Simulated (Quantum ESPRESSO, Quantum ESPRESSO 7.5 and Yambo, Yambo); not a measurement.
# AlN (honeycomb monolayer): G0W0 with Yambo, start to end

Aim: the G0W0 gap of AlN (honeycomb monolayer) on PBE, step by step.

Method: PBE and many-body steps on it, plane waves, in Quantum ESPRESSO 7.5 and Yambo 5.3.0.

### Step 1. The structure

The cell holds 2 atoms: 1 Al and 1 N. Its edges and angles: a = 3.127 Å, b = 3.127 Å, c = 14.000 Å, α = 90.0°, β = 90.0°, γ = 120.0°. Vacuum lies along c.

Coordinates:

```cif
data_structure
_symmetry_space_group_name_H-M 'P 1'
_symmetry_Int_Tables_number 1
_cell_length_a 3.1274
_cell_length_b 3.1274
_cell_length_c 14.0000
_cell_angle_alpha 90.000
_cell_angle_beta 90.000
_cell_angle_gamma 120.000
_cell_volume 118.58
loop_
_atom_site_label
_atom_site_type_symbol
_atom_site_fract_x
_atom_site_fract_y
_atom_site_fract_z
_atom_site_occupancy
Al1 Al 0.33333 0.66667 0.50000 1
N2 N 0.66667 0.33333 0.50000 1
```

The structure was relaxed with PBE. The runs that relaxed it are not among those shown.

### Step 2. Ground state

This step: Quantum ESPRESSO 7.5; DFT, PBE, plane waves, norm-conserving pseudopotentials.

The ground-state density comes first.

pw.in

```
&control
  calculation = 'scf'
  prefix = 'x'
  outdir = 'o'
  pseudo_dir = 'pseudo'
/
&system
  ibrav = 0
  nat = 2
  ntyp = 2
  ecutwfc = 72.0
  nbnd = 9
  force_symmorphic = .true.
/
&electrons
  conv_thr = 1e-10
  electron_maxstep = 80
  mixing_beta = 0.5
/
ATOMIC_SPECIES
  Al 26.982 Al.upf
  N 14.007 N.upf
CELL_PARAMETERS angstrom
  3.1273653007 -0.0000000002 0.0000000000
  -1.5636826502 2.7083777974 0.0000000000
  0.0000000000 0.0000000000 14.0000000000
ATOMIC_POSITIONS crystal
  Al 0.3333333333 0.6666666667 0.5000000000
  N 0.6666666667 0.3333333333 0.5000000000
K_POINTS automatic
  12 12 1 0 0 0
```

On the command line:

```console
> OMP_NUM_THREADS=1 mpirun -n 4 pw.x -nk 4 -in pw.in > pw.out
```

What it wrote:

```text
Program PWSCF v.7.5 starts

     This program is part of the open-source Quantum ESPRESSO suite
     for quantum simulation of materials; please cite
         "P. Giannozzi et al., J. Phys.:Condens. Matter 21 395502 (2009);
         "P. Giannozzi et al., J. Phys.:Condens. Matter 29 465901 (2017);
         "P. Giannozzi et al., J. Chem. Phys. 152 154105 (2020);
     in publications or presentations arising from this work. More details at
     Message from routine setup:
     using ibrav=0 with symmetry is DISCOURAGED, use correct ibrav instead

     G-vector sticks info

     bravais-lattice index     =            0
     lattice parameter (alat)  =       5.9099  a.u.
     unit-cell volume          =     800.2257 (a.u.)^3
     number of atoms/cell      =            2
     number of atomic types    =            2
     number of electrons       =         8.00
     number of Kohn-Sham states=            9
     kinetic-energy cutoff     =      72.0000  Ry
     charge density cutoff     =     288.0000  Ry
     scf convergence threshold =      1.0E-10
     mixing beta               =       0.5000
     number of iterations used =            8  plain     mixing
     Exchange-correlation= PBE
                           (   1   4   3   4   0   0   0)

     celldm(1)=   5.909864  celldm(2)=   0.000000  celldm(3)=   0.000000
     celldm(4)=   0.000000  celldm(5)=   0.000000  celldm(6)=   0.000000

     crystal axes: (cart. coord. in units of alat)
               a(1) = (   1.000000  -0.000000   0.000000 )
               a(2) = (  -0.500000   0.866025   0.000000 )
               a(3) = (   0.000000   0.000000   4.476612 )

     reciprocal axes: (cart. coord. in units 2 pi/alat)
               b(1) = (  1.000000  0.577350 -0.000000 )
               b(2) = (  0.000000  1.154701 -0.000000 )
               b(3) = ( -0.000000 -0.000000  0.223383 )
     Pseudo is Norm-conserving + core correction, Zval =  3.0
     Generated using ONCVPSP code by D. R. Hamann
     Using radial grid of 1876 points,  6 beta functions with:
     Pseudo is Norm-conserving + core correction, Zval =  5.0
     Generated using ONCVPSP code by D. R. Hamann
     Using radial grid of 1058 points,  4 beta functions with:
     Al                3.00    26.98200     Al( 1.00)
     N                 5.00    14.00700     N ( 1.00)

     12 Sym. Ops. (no inversion) found

   Cartesian axes

     site n.     atom                  positions (alat units)
         1        Al     tau(   1) = (  -0.0000000   0.5773503   2.2383058  )
         2        N      tau(   2) = (   0.5000000   0.2886751   2.2383058  )

     number of k points=    19
                       cart. coord. in units 2pi/alat
        k(    1) = (   0.0000000   0.0000000   0.0000000), wk =   0.0138889
        k(    2) = (   0.0000000   0.0962250   0.0000000), wk =   0.0833333
        k(    3) = (   0.0000000   0.1924501   0.0000000), wk =   0.0833333
        k(    4) = (   0.0000000   0.2886751   0.0000000), wk =   0.0833333
        k(    5) = (   0.0000000   0.3849002   0.0000000), wk =   0.0833333
        k(    6) = (   0.0000000   0.4811252   0.0000000), wk =   0.0833333
        k(    7) = (  -0.0000000  -0.5773503   0.0000000), wk =   0.0416667
        k(    8) = (   0.0833333   0.1443376   0.0000000), wk =   0.0833333
        k(    9) = (   0.0833333   0.2405626   0.0000000), wk =   0.1666667
        k(   10) = (   0.0833333   0.3367877   0.0000000), wk =   0.1666667
     [... 7 further rows ...]
        k(   18) = (   0.2500000   0.5292377   0.0000000), wk =   0.1666667
        k(   19) = (   0.3333333   0.5773503   0.0000000), wk =   0.0277778

     Dense  grid:    65915 G-vectors     FFT dimensions: (  32,  32, 144)

     Initial potential from superposition of free atoms

     starting charge       7.9975, renormalised to       8.0000
     Starting wfcs are    8 randomized atomic wfcs +    1 random wfcs

     per-process dynamical memory:    42.8 Mb

     Self-consistent Calculation

     iteration #  1     ecut=    72.00 Ry     beta= 0.50

     total energy              =     -25.20356632 Ry
     estimated scf accuracy    <       0.97460811 Ry

     iteration #  2     ecut=    72.00 Ry     beta= 0.50

     total energy              =     -25.47185890 Ry
     estimated scf accuracy    <       0.23366303 Ry

     iteration #  3     ecut=    72.00 Ry     beta= 0.50

     total energy              =     -25.50971420 Ry
     estimated scf accuracy    <       0.01026010 Ry

     iteration #  4     ecut=    72.00 Ry     beta= 0.50

     total energy              =     -25.51193347 Ry
     estimated scf accuracy    <       0.00667363 Ry

     iteration #  5     ecut=    72.00 Ry     beta= 0.50

     total energy              =     -25.51180838 Ry
     estimated scf accuracy    <       0.00066790 Ry

     iteration #  6     ecut=    72.00 Ry     beta= 0.50

     total energy              =     -25.51198693 Ry
     estimated scf accuracy    <       0.00019339 Ry

     iteration #  7     ecut=    72.00 Ry     beta= 0.50

     total energy              =     -25.51202036 Ry
     estimated scf accuracy    <       0.00000059 Ry

     iteration #  8     ecut=    72.00 Ry     beta= 0.50

     total energy              =     -25.51202150 Ry
     estimated scf accuracy    <       0.00000119 Ry

     iteration #  9     ecut=    72.00 Ry     beta= 0.50

     total energy              =     -25.51202147 Ry
     estimated scf accuracy    <       0.00000022 Ry

     iteration # 10     ecut=    72.00 Ry     beta= 0.50

     total energy              =     -25.51202153 Ry
     estimated scf accuracy    <          5.2E-09 Ry

     iteration # 11     ecut=    72.00 Ry     beta= 0.50

     total energy              =     -25.51202153 Ry
     estimated scf accuracy    <          1.5E-09 Ry

     iteration # 12     ecut=    72.00 Ry     beta= 0.50

     total energy              =     -25.51202153 Ry
     estimated scf accuracy    <          1.7E-10 Ry

     iteration # 13     ecut=    72.00 Ry     beta= 0.50

     End of self-consistent calculation

          k = 0.0000 0.0000 0.0000 (  8153 PWs)   bands (ev):

   -16.7951  -5.3909  -3.8423  -3.8423  -0.2263   1.8482   2.2438   3.9979
     4.2945

          k = 0.0000 0.0962 0.0000 (  8173 PWs)   bands (ev):

   -16.7209  -5.2957  -4.2255  -3.8986   0.0341   1.9525   2.4088   4.1933
     4.3559

          k = 0.0000 0.1925 0.0000 (  8202 PWs)   bands (ev):

   -16.5083  -5.1071  -5.0189  -4.0466   0.6303   2.2374   2.8744   4.5086
     4.7082

          k = 0.0000 0.2887 0.0000 (  8228 PWs)   bands (ev):

     [... further k-points ...]

     highest occupied, lowest unoccupied level (ev):    -3.1324   -0.2263

!    total energy              =     -25.51202153 Ry
     estimated scf accuracy    <          4.2E-12 Ry

     The total energy is the sum of the following terms:
     one-electron contribution =     -91.83502643 Ry
     hartree contribution      =      48.12729605 Ry
     xc contribution           =      -8.35592158 Ry
     ewald contribution        =      26.55163044 Ry

     convergence has been achieved in  13 iterations

     XML data file, charge density, pseudopotentials, collected wavefunctions

=------------------------------------------------------------------------------=
   JOB DONE.
=------------------------------------------------------------------------------=
```

Wall time 8.1 s (4 MPI ranks of Arm Neoverse V1, shared host); peak memory 0.37 GiB; 32 s of CPU time.

Numbers from this step:

```
total energy               : -347.1087 eV
gap                        : 2.906 eV
k of the valence top       : 0.3333, 0.3333, 0
k of the conduction bottom : 0, 0, 0
least direct gap           : 3.616 eV
```

The gap is indirect, with the least direct gap 0.71 eV higher.

### Step 3. Bands along the symmetry lines

Levels along a band path, at the cheap level, show where the edges lie and whether the meshes to come will hold them.

pw.in

```
&control
  calculation = 'bands'
  prefix = 'x'
  outdir = 'o'
  pseudo_dir = 'pseudo'
/
&system
  ibrav = 0
  nat = 2
  ntyp = 2
  ecutwfc = 72.0
  nbnd = 10
  force_symmorphic = .true.
/
&electrons
  conv_thr = 1e-9
  electron_maxstep = 80
  diago_full_acc = .true.
  diago_thr_init = 5e-6
/
ATOMIC_SPECIES
  Al 26.982 Al.upf
  N 14.007 N.upf
CELL_PARAMETERS angstrom
  3.1273653007 -0.0000000002 0.0000000000
  -1.5636826502 2.7083777974 0.0000000000
  0.0000000000 0.0000000000 14.0000000000
ATOMIC_POSITIONS crystal
  Al 0.3333333333 0.6666666667 0.5000000000
  N 0.6666666667 0.3333333333 0.5000000000
K_POINTS crystal
  25
  0.00000000 0.00000000 0.00000000 1
  0.06250000 0.00000000 0.00000000 1
  0.12500000 0.00000000 0.00000000 1
  0.18750000 0.00000000 0.00000000 1
  0.25000000 0.00000000 0.00000000 1
  0.31250000 0.00000000 0.00000000 1
  0.37500000 0.00000000 0.00000000 1
  0.43750000 0.00000000 0.00000000 1
  0.50000000 0.00000000 0.00000000 1
  0.47916667 0.04166667 0.00000000 1
  0.45833333 0.08333333 0.00000000 1
  0.43750000 0.12500000 0.00000000 1
  0.41666666 0.16666666 0.00000000 1
  0.39583333 0.20833333 0.00000000 1
  0.37500000 0.25000000 0.00000000 1
  0.35416666 0.29166666 0.00000000 1
  0.33333333 0.33333333 0.00000000 1
  0.29166666 0.29166666 0.00000000 1
  0.25000000 0.25000000 0.00000000 1
  0.20833333 0.20833333 0.00000000 1
  0.16666666 0.16666666 0.00000000 1
  0.12500000 0.12500000 0.00000000 1
  0.08333333 0.08333333 0.00000000 1
  0.04166667 0.04166667 0.00000000 1
  0.00000000 0.00000000 0.00000000 1
```

What it wrote:

```text
[banner, memory and clock lines left out]
Program PWSCF v.7.5 starts

     Atomic positions and unit cell read from directory:
     o/x.save/

     Message from routine setup:
     using ibrav=0 with symmetry is DISCOURAGED, use correct ibrav instead

     G-vector sticks info

     bravais-lattice index     =            0
     lattice parameter (alat)  =       5.9099  a.u.
     unit-cell volume          =     800.2257 (a.u.)^3
     number of atoms/cell      =            2
     number of atomic types    =            2
     number of electrons       =         8.00
     number of Kohn-Sham states=           10
     kinetic-energy cutoff     =      72.0000  Ry
     charge density cutoff     =     288.0000  Ry
     Exchange-correlation= PBE
                           (   1   4   3   4   0   0   0)

     celldm(1)=   5.909864  celldm(2)=   0.000000  celldm(3)=   0.000000
     celldm(4)=   0.000000  celldm(5)=   0.000000  celldm(6)=   0.000000

     crystal axes: (cart. coord. in units of alat)
               a(1) = (   1.000000  -0.000000   0.000000 )
               a(2) = (  -0.500000   0.866025   0.000000 )
               a(3) = (   0.000000   0.000000   4.476612 )

     reciprocal axes: (cart. coord. in units 2 pi/alat)
               b(1) = (  1.000000  0.577350 -0.000000 )
               b(2) = (  0.000000  1.154701 -0.000000 )
               b(3) = ( -0.000000 -0.000000  0.223383 )
     Pseudo is Norm-conserving + core correction, Zval =  3.0
     Generated using ONCVPSP code by D. R. Hamann
     Using radial grid of 1876 points,  6 beta functions with:
     Pseudo is Norm-conserving + core correction, Zval =  5.0
     Generated using ONCVPSP code by D. R. Hamann
     Using radial grid of 1058 points,  4 beta functions with:
     Al                3.00    26.98200     Al( 1.00)
     N                 5.00    14.00700     N ( 1.00)

     12 Sym. Ops. (no inversion) found

   Cartesian axes

     site n.     atom                  positions (alat units)
         1        Al     tau(   1) = (  -0.0000000   0.5773503   2.2383058  )
         2        N      tau(   2) = (   0.5000000   0.2886751   2.2383058  )

     number of k points=    25
                       cart. coord. in units 2pi/alat
        k(    1) = (   0.0000000   0.0000000   0.0000000), wk =   0.0800000
        k(    2) = (   0.0625000   0.0360844   0.0000000), wk =   0.0800000
        k(    3) = (   0.1250000   0.0721688   0.0000000), wk =   0.0800000
[...]
[... 13 further rows ...]
        k(   24) = (   0.0416667   0.0721688   0.0000000), wk =   0.0800000
        k(   25) = (   0.0000000   0.0000000   0.0000000), wk =   0.0800000

     Dense  grid:    65915 G-vectors     FFT dimensions: (  32,  32, 144)

     The potential is recalculated from file :
     o/x.save/charge-density

     Starting wfcs are    8 randomized atomic wfcs +    2 random wfcs

     Band Structure Calculation

     End of band structure calculation

          k = 0.0000 0.0000 0.0000 (  8153 PWs)   bands (ev):

   -16.7951  -5.3909  -3.8424  -3.8424  -0.2263   1.8482   2.2438   3.9979
     4.2945   7.0145

          k = 0.0625 0.0361 0.0000 (  8169 PWs)   bands (ev):

   -16.7531  -5.3372  -4.0659  -3.8745  -0.0737   1.9073   2.3374   4.1092
     4.3297   7.0915

          k = 0.1250 0.0722 0.0000 (  8204 PWs)   bands (ev):

   -16.6305  -5.1788  -4.6305  -3.9639   0.3061   2.0768   2.6075   4.4211
     4.4250   7.1862

[...]
k = 0.0417 0.0722 0.0000 (  8190 PWs)   bands (ev):

   -16.7393  -5.3194  -4.1341  -3.8868  -0.0264   1.9268   2.3681   4.1456
     4.3410   7.1146

          k = 0.0000 0.0000 0.0000 (  8153 PWs)   bands (ev):

   -16.7951  -5.3909  -3.8424  -3.8424  -0.2263   1.8482   2.2438   3.9979
     4.2945   7.0145

     XML data file, pseudopotentials, collected wavefunctions
```

The job ended after 4.8 s (4 MPI ranks; peak memory 0.27 GiB; 19 s of CPU time).

Numbers from this step:

```yaml
gap: 2.906 eV
k_of_the_valence_top: 0.3333, 0.3333, 0
k_of_the_conduction_bottom: 0, 0, 0
least_direct_gap: 3.616 eV
```

The gap is 2.906 eV, as in the run before at this level.

The electronic bands at the labelled points (eV, zero at the top of the highest filled band; v1 is the highest filled band, c1 the lowest empty one):

| point | v4 | v3 | v2 | v1 | c1 | c2 | c3 | c4 |
| --- | --- | --- | --- | --- | --- | --- | --- | --- |
| Γ | -13.66 | -2.26 | -0.71 | -0.71 | 2.91 | 4.98 | 5.38 | 7.13 |
| halfway | -13.06 | -2.99 | -1.46 | -1.10 | 4.51 | 5.71 | 6.72 | 7.83 |
| M | -12.28 | -4.83 | -1.45 | -0.29 | 5.31 | 6.14 | 8.31 | 9.56 |
| halfway | -12.20 | -4.54 | -2.35 | -0.17 | 5.60 | 7.13 | 8.56 | 9.26 |
| K | -12.09 | -3.83 | -3.61 | 0.00 | 6.01 | 8.08 | 8.31 | 9.15 |
| halfway | -12.89 | -3.25 | -1.53 | -1.22 | 4.99 | 5.84 | 7.17 | 8.02 |
| Γ | -13.66 | -2.26 | -0.71 | -0.71 | 2.91 | 4.98 | 5.38 | 7.13 |

The electronic bands as a text plot (rows in eV, shown from -8.0 to 7.4 only):

```
    7.1 |++++        ++            +          +++   +++      ++++
    6.5 |      ++++++         +++++                    +++
    5.8 |    ++   ++++++++++++     +++++++++++++++++++++++++++++
    5.2 |+++++++++   ++   +++++++++                 +++   +++++++
    4.5 |         +++                                  +++
    3.9 |      +++                                        +++
    3.2 | +++++                                              +++
    2.6 |+                                                      +
    2.0 |
    1.3 |
    0.7 |
    0.0 |                     ****************
   -0.6 |******        *******                ******      *******
   -1.3 | **********************                    ******   ***
   -1.9 | ********              ***              ***   *********
   -2.5 |*     ***                 ***        ***      ***      *
   -3.2 |         ***                 ***  ***      ***
   -3.8 |            **                *************
   -4.5 |              *****    *******
   -5.1 |                   ****
   -5.8 |
   -6.4 |
   -7.0 |
   -7.7 |
         Γ                   M           K                      Γ
```

[end of part 1 of 3]

[Paths, hosts, dates, memory and timing lines, banners, echoed tables and standing remarks are left out of the program output.]

[Logs are printed without paths, hosts, clocks, repeated set-up lines and the standing remarks that a program may print on its own settings, such as how far it seeks lower states.]

[Runs of the session that timed out or met a known fault of the program may be left out.]

[Hosts, paths, dates, database ids (printed as entryN), source tags and the programs' standing remarks are cut or masked in the printed files.]
